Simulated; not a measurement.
# W(100) film of 2 layers: lattice stability ahead of a resistivity run, part 2 of 3

The plan: relax W(100) film of 2 layers, check its phonons, and, if the lattice is stable, compute its Eliashberg function and ρ(T).

DFT PBE, scalar-relativistic, plane waves, PAW.

So far: Set-up; Rough relaxation.

### Step 3. Relaxing cell and atoms

The structure is brought to rest under this functional.

Input file input.yaml:

```yaml
crystal:
  lattice:
    - [3.160821043, 0.0, 0.0]
    - [0.0, 3.160821043, 0.0]
    - [0.0, 0.0, 26.9599998888]
  atoms:
    - { symbol: W, position: [0.0, 0.0, 0.211137784] }
    - { symbol: W, position: [0.5, 0.5, 0.2554794286] }
  periodic: [true, true, false]
kpoints:
  mp_grid: { grid: [10, 10, 1] }
hamiltonian:
  xc: pbe
scf:
  occupations: { method: gaussian, width: 0.1 }
output:
  forces: true
  stress: true
  eigenvalues: true
  write_density: true
  write_potential: true
  elf: true
  volumetric_format: npy
relax:
  adjacent_minimum: "off"
  f_tol: 0.005
  max_steps: 80
  cell: { stress_2d_tol: 0.02 }
```

Started as:

```
> dft run input.yaml --threads 4 --pin off --max-ram 16384MiB --backend cpu --events-out ev --progress --plain --runs-dir out
```

Numbers of over 12 decimals in the logs are rounded to 6 here.

Output:

```text
[the first part of the log is left out]
  E_hartree    = 20815.645207
  E_xc         = -529.020850
  E_vxc        = -471.146121  (∫ρ·V_xc dr)
  E_paw        = -17125.958908  (= ΣΔE_a)
  E_vpaw       = -250.705163  (= ΣTr[D̂ρ^β])
  E_aug_tail   = -0.000125  (compensation charges beyond the density's cutoff)
  E_ewald      = 17880.643380
  E_smearing   = -0.005802  (= −TS)
  E_closure    = 0.000000  (closes the sum)
  Σ components = -20765.405203   (vs F -20765.405203, Δ=0.00e0)
--- Forces (eV/Å), atoms counted from 1 ---
  atom   1  W      0.00000000     0.00000000     0.00087584
  atom   2  W      0.00000000     0.00000000    -0.00087584
  max |Σ_I F_I| component: 0.00e0 eV/Å
--- 2D stress c σ (N/m, compression-positive) ---
       -0.002949       0.000000      -0.000000
        0.000000      -0.002949      -0.000000
       -0.000000      -0.000000      -0.000000
  P = ½ c Tr σ = -0.0029 N/m
--- Band table (eV; the first three rows and the last of 21) ---
[...]
--- Relaxed structure (5 steps of the walk, 4 accepted, 1 SCFs on fresh bases) ---
[...]
cell:  # Å, volume = 272.8099 Å³
    - [3.181047, 0, 0]
    - [0, 3.181047, 0]
    - [0, 0, 26.9599998888]
  atoms:
    - { symbol: W, position: [0, 0, 0.211942] }
    - { symbol: W, position: [0.500000, 0.500000, 0.254675] }
```

The job ended after 11 s (4 threads of Arm Neoverse V2, shared host; peak memory 0.57 GiB; 40 s of CPU time).

Relaxation path:

| step | energy less that of the first step (eV) | largest force component (eV/Å) | volume (Å³) |
| --- | --- | --- | --- |
| 1 | 0.0000 | 0.4034 | 269.35 |
| 2 | 0.0096 | 0.7763 | 275.43 |
| 3 | -0.0100 | 0.0642 | 272.44 |
| 4 | -0.0101 | 0.0196 | 272.93 |
| 5 | -0.0101 | 0.0008 | 272.81 |
| 6 | -0.0103 | 0.0009 | 272.81 |

The log counts 1 steps on a newly chosen plane-wave basis, not all of them marked here; energy and pressure can jump at such steps. Relaxation step 2 was tried and not accepted.

| cell as run | before | after | change |
| --- | --- | --- | --- |
| a (Å) | 3.161 | 3.181 | +0.6 % |
| b (Å) | 3.161 | 3.181 | +0.6 % |

The atoms that moved most (Å, along periodic axes as changes of fractional coordinates times the final cell, across vacuum about the mean position):

| atom | dx | dy | dz | length |
| --- | --- | --- | --- | --- |
| W1 | 0.000 | 0.000 | 0.022 | 0.022 |
| W2 | 0.000 | 0.000 | -0.022 | 0.022 |

Final coordinates:

```
W
1.0
     3.18105    0.00000    0.00000
     0.00000    3.18105    0.00000
     0.00000    0.00000   26.96000
W
2
Direct
  0.00000 0.00000 0.21194
  0.50000 0.50000 0.25467
```

ELF in the ca plane at fractional y = 0.500, with atoms of W within 0.2 Å of it. It is the smooth field of the valence electrons, not physical close to the nuclei.

Values, 5 rows by 16 columns, each cell a mean:
```
0.00 0.00 0.02 0.09 0.27 0.46 0.37 0.23 0.19 0.07 0.01 0.00 0.00 0.00 0.00 0.00
0.00 0.00 0.02 0.07 0.23 0.41 0.47 0.49 0.14 0.06 0.01 0.00 0.00 0.00 0.00 0.00
0.00 0.00 0.02 0.07 0.21 0.31 0.44 0.49 0.14 0.06 0.01 0.00 0.00 0.00 0.00 0.00
0.00 0.00 0.02 0.08 0.25 0.46 0.40 0.38 0.15 0.06 0.01 0.00 0.00 0.00 0.00 0.00
0.00 0.00 0.02 0.10 0.27 0.44 0.45 0.28 0.21 0.07 0.01 0.00 0.00 0.00 0.00 0.00
```
Columns run along c (16.0 Å, from fractional 0.00 to 0.59 of the cell), rows up along a (3.2 Å). Atoms in or near the plane, at fractional coordinates: W at (0.25, 0.50).

Electrostatic potential energy in the ca plane at fractional y = 0.500, with atoms of W within 0.2 Å of it. With pseudopotentials it is smooth inside the atoms' cores, unlike the true potential.

Ten even steps from '0' (-49 eV) to '9' (0 eV), each cell a mean:
```
99999999999999999888899999999999999999999999
99999999999999998644679999999999999999999999
99999999999999997200058999999999999999999999
99999999999999995000027999999999999999999999
99999999999999996000037999999999999999999999
99999999999999998411368999999999999999999999
99999999999999998877789999999999999999999999
99999999999999999999999999999999999999999999
```
Columns run along c (16.0 Å, from fractional 0.00 to 0.59 of the cell; values clipped at the 3rd and 97th percentile), rows up along a (3.2 Å). Atoms in or near the plane, at fractional coordinates: W at (0.25, 0.50).

Valence density in the ca plane at fractional y = 0.500, with atoms of W within 0.2 Å of it. It is the smooth field of the valence electrons, not physical close to the nuclei.

Ten steps, logarithmic in the rise over the least value, from '0' (0.0 e/Å³) to '9' (5.0 e/Å³), each cell a mean:
```
00000000000012334444321100000000000000000000
00000000000012334566532100000000000000000000
00000000000012235899863100000000000000000000
00000000000011236999973100000000000000000000
00000000000011235899963100000000000000000000
00000000000012335688742100000000000000000000
00000000000012334455432100000000000000000000
00000000000012334443321100000000000000000000
```
Columns run along c (16.0 Å, from fractional 0.00 to 0.59 of the cell), rows up along a (3.2 Å). Atoms in or near the plane, at fractional coordinates: W at (0.25, 0.50).

The relaxation ends with a largest force component of 8.8e-4 eV/Å.

### Step 4. Tight relaxation

Residual forces and stress shift phonon frequencies, so the cell is relaxed again, with tight thresholds and the mesh and smearing of this input.

input.yaml, the sections that differ from step 3:

```yaml
crystal:
  lattice:
    - [3.1810473997, 0.0, 0.0]
    - [0.0, 3.1810473997, 0.0]
    - [0.0, 0.0, 26.9599998888]
  atoms:
    - { symbol: W, position: [0.0, 0.0, 0.2119423421] }
    - { symbol: W, position: [0.5, 0.5, 0.2546748705] }
  periodic: [true, true, false]
scf:
  occupations: { method: methfessel_paxton, width: 0.2 }
relax:
  adjacent_minimum: "off"
  f_tol: 0.001
  max_steps: 60
  cell: { stress_2d_tol: 0.002 }
# kpoints, hamiltonian, output: as in step 3
```

Output:

```text
[the first part of the log is left out]
  E_hartree    = 20803.594323
  E_xc         = -529.024665
  E_vxc        = -471.150752  (∫ρ·V_xc dr)
  E_paw        = -17125.957229  (= ΣΔE_a)
  E_vpaw       = -250.703340  (= ΣTr[D̂ρ^β])
  E_aug_tail   = -0.000124  (compensation charges beyond the density's cutoff)
  E_ewald      = 17868.762054
  E_smearing   = 0.008564  (= −TS)
  E_closure    = -0.000000  (closes the sum)
  Σ components = -20765.400556   (vs F -20765.400556, Δ=0.00e0)
--- Forces (eV/Å), atoms counted from 1 ---
  atom   1  W     -0.00000000     0.00000000     0.00037473
  atom   2  W      0.00000000    -0.00000000    -0.00037473
  max |Σ_I F_I| component: 5.42e-20 eV/Å
--- 2D stress c σ (N/m, compression-positive) ---
        0.001934       0.000000       0.000000
        0.000000       0.001934      -0.000000
        0.000000      -0.000000       0.000000
  P = ½ c Tr σ = 0.0019 N/m
--- Band table (eV; the first three rows and the last of 21) ---
[...]
--- Relaxed structure (3 steps of the walk, 2 accepted, 1 SCFs on fresh bases) ---
[...]
cell:  # Å, volume = 273.0282 Å³
    - [3.182320, 0, 0]
    - [0, 3.182320, 0]
    - [0, 0, 26.9599998888]
  atoms:
    - { symbol: W, position: [0.0, 0.0, 0.212001] }
    - { symbol: W, position: [0.5, 0.5, 0.254617] }
```

Elapsed: 8.7 s, on 4 threads; peak memory 0.57 GiB; 33 s of CPU time.

Little changed from the start: no atom moved by 0.005 Å and no cell edge by 0.1 %.

Valence density in the ca plane at fractional y = 0.000, with atoms of W within 0.2 Å of it. It is the smooth field of the valence electrons, not physical close to the nuclei.

Ten steps, logarithmic in the rise over the least value, from '0' (0.0 e/Å³) to '9' (5.0 e/Å³), each cell a mean:
```
00000000000136999964321000000000000000000000
00000000000124688754321000000000000000000000
00000000000112445444321000000000000000000000
00000000000012334443321100000000000000000000
00000000000012344444321100000000000000000000
00000000000123566544321000000000000000000000
00000000000125899854321000000000000000000000
00000000000136999964321000000000000000000000
```
Columns run along c (16.0 Å, from fractional 0.00 to 0.59 of the cell), rows up along a (3.2 Å). Atoms in or near the plane, at fractional coordinates: W at (0.21, 0.00).

ELF in the ca plane at fractional y = 0.000, with atoms of W within 0.2 Å of it. It is the smooth field of the valence electrons, not physical close to the nuclei.

Ten even steps from '0' (0.00) to '9' (0.67), each cell a mean:
```
00000000011125976944553210000000000000000000
00000000011223687557753211000000000000000000
00000000011222223477654321000000000000000000
00000000012344456776554321000000000000000000
00000000012233334677654321000000000000000000
00000000011222344467754211000000000000000000
00000000011124999845653211000000000000000000
00000000011126933953543210000000000000000000
```
Columns run along c (16.0 Å, from fractional 0.00 to 0.59 of the cell), rows up along a (3.2 Å). Atoms in or near the plane, at fractional coordinates: W at (0.21, 0.00).

Electrostatic potential energy in the ca plane at fractional y = 0.000, with atoms of W within 0.2 Å of it. With pseudopotentials it is smooth inside the atoms' cores, unlike the true potential.

Ten even steps from '0' (-49 eV) to '9' (0 eV), each cell a mean:
```
99999999999984000058999999999999999999999999
99999999999987411479999999999999999999999999
99999999999998877889999999999999999999999999
99999999999999999999999999999999999999999999
99999999999999888899999999999999999999999999
99999999999998644689999999999999999999999999
99999999999986100168999999999999999999999999
99999999999984000048999999999999999999999999
```
Columns run along c (16.0 Å, from fractional 0.00 to 0.59 of the cell; values clipped at the 3rd and 97th percentile), rows up along a (3.2 Å). Atoms in or near the plane, at fractional coordinates: W at (0.21, 0.00).

### Step 5. Lattice stability: q 2×2×1, k 6×6×1

Couplings are defined for a stable lattice alone, so phonons come first.

Input file input.yaml:

```yaml
crystal:
  lattice:
    - [3.1823199334, 0.0, 0.0]
    - [0.0, 3.1823199334, 0.0]
    - [0.0, 0.0, 26.9599998888]
  atoms:
    - { symbol: W, position: [0.0, 0.0, 0.2120005503] }
    - { symbol: W, position: [0.5, 0.5, 0.2546166623] }
  periodic: [true, true, false]
kpoints:
  mp_grid: { grid: [6, 6, 1] }
hamiltonian:
  xc: pbe
scf:
  occupations: { method: methfessel_paxton, width: 0.2 }
output:
  eigenvalues: true
phonons:
  method: dfpt
  qmesh: [2, 2, 1]
  temperatures: { t_max: 1000, t_step: 50 }
  qpath:
    path: [[0.0, 0.0, 0.0], [0.0, 0.5, 0.0], [0.5, 0.5, 0.0], [0.0, 0.0, 0.0]]
    npoints: 10
```

Output:

```text
Warning: crystal.symmetry: narrowed to the stabiliser of the run's FFT grids — unitary ops 16 → 8. A phonons.method: dfpt run fills in the rows of the dynamical matrix that it does not solve by its symmetry operations, which is exact only for operations that map its FFT grids onto themselves: filled in by any other, the frequencies could depend on the order in which like atoms are typed, or, by more than the grids' own error, on where the crystal sits among the grids' points. Excluded: 8 operations. The run can therefore solve more perturbations, solve them on more k-points, or both, and cost more. [rest of the remark cut]
[...]
Crystal: 2 atoms, lattice volume = 273.028 Å³
Basis set: ecut = 420 eV, 5379 PW (Γ), exchange–correlation on 48×48×384 points (8 copies of the dense FFT grid, shifted against one another)
Bands: 18, of which v1, the nominal top of the filled ones, is band 14 counted from 1 (13 counted from 0)
Symmetry: 16 space group operations
k-points: 10 of 36 (irreducible under 8 space group operations)
[...]
SCF iter   1: F=—  HF=-20765.365219 eV  |F-HF|=—  |Δ(HF+E_count)|=         —  Δρ=3.73e-3  dr2=2.21e-2  ethr=1.77e-3  ⟨swp⟩=10.3  Hψ=1311  notcnv=0
[...]
SCF iter   9: F=-20765.380798 eV  HF=-20765.380798 eV  |F-HF|=1.16e-10  |Δ(HF+E_count)|=   1.54e-9  S|Δr|=    0.00e0  Δρ=4.37e-8  dr2=3.46e-12  ethr=1.00e-12  ⟨swp⟩=14.1  Hψ=1737  notcnv=0
SCF 1 converged in 9 iterations: F = -20765.380798 eV  dr2 = 3.46e-12
[...]
NSCF: frozen V_eff on 10 k-points
[...]
DFPT response loops at q = (0, 0, 0) (fractional): preconditioner auto → none (partly filled bands, converged f_vac=0.779); β = 0.50; Broyden in place of MSR1
[...]
SCF converged after 9 iterations
Stability not checked: this state was not tested for a lower state beside it, because cold or Methfessel-Paxton smearing, or corrected tetrahedra, fill the levels in a way that the test cannot read (fill_not_monotonic; see scf.lower_state_search)
Free energy (F): -20765.380798 eV
[...]
Internal energy: -20765.386725 eV  (E = F + TS)
E sigma→0 (E₀):  -20765.382279 eV
Entropy (-TS):   0.005927 eV (2.964 meV/atom)
Fermi energy:    -4.229252 eV
Step filling:    the computed levels leave a gap of 0.0681 eV = 0.3 smearing widths at the electron count; against every level under it full and every level over it empty, smearing changes F+E_penalty+E_count by +2.573 meV and its σ→0 estimate by +1.091 meV
[...]
--- Band table (eV; the first three rows and the last of 10) ---
  k-point 0: bands = [... 10 lower, -7.3969, -5.4223, -4.5440, -4.1904, -3.9091, -3.9091, -2.5246, -2.5246]
  k-point 1: bands = [... 10 lower, -7.3550, -5.9529, -5.0641, -4.4933, -4.3837, -3.0994, -2.9230, -1.5901]
  k-point 2: bands = [... 10 lower, -6.4454, -6.2840, -6.1139, -5.4204, -3.8789, -2.0586, -1.5704, -0.8263]
  k-point 9: bands = [... 10 lower, -5.7294, -5.7294, -4.5797, -4.5797, -2.5214, -2.5214, -0.8219, -0.8219]
--- Phonons (Γ-DFPT): 4 representative perturbations + reference (Σ response iterations 16) ---
  ASR residual: 8.163e-5 → 0.000e0 eV/Å²; symmetrization residual: 1.122e-5 eV/Å²
  The last average, over the group as it would stand without the narrowing to the FFT grids, took up to 4.136e-15 eV/Å² of the zone centre's force constants
  ASR residual per site (eV/Å²): 8.16e-5 8.16e-5
  Γ frequencies (cm⁻¹): 0.00 0.00 0.00 71.80 71.80 246.52
--- Phonons (arbitrary-q DFPT): 3 irreducible q on the 2×2×1 mesh ---
  q = [0.0000, 0.0000, 0.0000] (star 1, of the zone-centre solve; hermiticity 1.09e-6, symmetrization 1.56e-13, taken by the last average 6.92e-16): -0.00 -0.00 0.00 71.80 71.80 246.52
  q = [0.0000, -0.5000, 0.0000] (star 2, 6 solved perturbations on 16 of 36 k-point pairs; hermiticity 1.02e-6, symmetrization 1.95e-9, taken by the last average 4.06e-7): 76.98 76.98 122.26 122.26 212.47 212.47
  q = [-0.5000, -0.5000, 0.0000] (star 1, 4 solved perturbations in 52 linear systems a pass and spin channel, the states on 16 of 36 k-point pairs; hermiticity 9.69e-7, symmetrization 1.12e-8, taken by the last average 3.64e-8): 47.30 47.30 124.63 124.63 175.22 175.22
  sum rule: each row above includes the acoustic sum rule's correction from the zone centre's row sums; it moved no ω² by more than (0.35 cm⁻¹)²
  mesh force constants: q→R imaginary residual 2.71e-17; ASR residual 8.163e-5 → 0.000e0 eV/Å²; symmetrization residual 1.243e-14 eV/Å²
  interpolated dispersion: 31 rows × 6 modes
  density of states and harmonic sums: on the 20×20×1 q-mesh, interpolated from the force constants of a 2×2×1 supercell (no non-analytic term)
  largest difference from the sums on the solved wave vectors: F 8.83e-3 eV, S 1.34e-5 and C_V 1.34e-5 eV/K
  zero-point energy: 0.043984 eV/cell   skipped modes (ω ≤ 0): 44, of them read as no rigid motion or as one in doubt: 41 (6.800e-1 modes/cell left out, lowest -76.48 cm⁻¹)   left out of the sums: 1.15e-1 of the cell's modes: C_V's classical limit lies that fraction below 3 k_B per atom; for a crystal, a wire or a layer, F and S can be off by more, and a phonons.interpolated_qmesh denser along its periods is the remedy for the sampling
```

It took 30 s on 4 threads; peak memory 0.85 GiB; 1.9 min of CPU time.

In the SCF lines HF is the Harris–Foulkes energy and dr2 the Hartree energy of the density residual, in eV; the loop may stop once dr2 is under the threshold and the program's other checks hold. Hψ counts applications of the Hamiltonian.

This step gave:

* share of imaginary modes in the plain interpolation between solved wavevectors: 0.1107
* highest frequency, solved or plainly interpolated: 246.5 cm⁻¹

Solved on the 2×2×1 mesh alone; all other wavevectors are interpolated. The phonon branches at the labelled points (cm⁻¹):

| point | branch 1 | branch 2 | branch 3 | branch 4 | branch 5 | branch 6 |
| --- | --- | --- | --- | --- | --- | --- |
| Γ | 0 | 0 | 0 | 72 | 72 | 246 |
| halfway | -64 | 83 | 103 | 106 | 163 | 225 |
| X | 77 | 77 | 122 | 122 | 212 | 212 |
| halfway | 61 | 61 | 127 | 127 | 193 | 193 |
| M | 47 | 47 | 125 | 125 | 175 | 175 |
| halfway | -71 | 91 | 121 | 146 | 158 | 209 |
| Γ | 0 | 0 | 0 | 72 | 72 | 246 |

The phonon branches as a text plot (rows in cm⁻¹):

```
    240 |******                                            ******
    226 |      ***                                       **
    213 |         ************                      *****
    199 |            **       ****                **
    186 |           *             ****       *****
    172 |         **                  **************
    159 |       **                                  ***
    146 |      *                                *********
    132 |                      ********    *****         **
    119 |    **   *************        ****************  **
    105 |  **   *******                                **  ***
     92 |    ***  **   **                         *********   **
     78 |****** **       *****                  **       **   ***
     65 |      *              ****           ***           ***
     51 |  ****        **         ***********              ***
     38 |  **                              **                 **
     24 | *                                  ***              **
     11 |            **
     -2 |*                                                      *
    -16 |
    -29 | *
    -43 |           *                           **            **
    -56 |  ****   **                              **
    -70 |      ***                                  **********
         Γ               X               M                      Γ
```

Lowest modes at the softest wavevector of the mesh. Modes at q = (0.500, 0.500, 0.000):

| mode | frequency (cm⁻¹) |
| --- | --- |
| 1 | 47.3 |
| 2 | 47.3 |
| 3 | 124.6 |
| 4 | 124.6 |
| 5 | 175.2 |
| 6 | 175.2 |

Displacements in mode 1 (47.3 cm⁻¹), the largest set to 1, in the home cell:
```
W1  -0.96  1.00  0.00
W2   1.00 -0.96  0.00
```

Displacements in mode 5 (175.2 cm⁻¹), the largest set to 1, in the home cell:
```
W1   0.00  1.00  0.00
W2  -1.00  0.00  0.00
```

Among the solved wavevectors the lowest mode, translations apart, is 47.3 cm⁻¹, so these are real on this k mesh.

(Part 2 of 3 ends here.)

[Logs are printed without paths, hosts, clocks, repeated set-up lines and the standing remarks that a program may print on its own settings, such as how far it seeks lower states.]

[Hosts, paths, dates, database ids (printed as entryN), source tags and the programs' standing remarks are cut or masked in the printed files.]
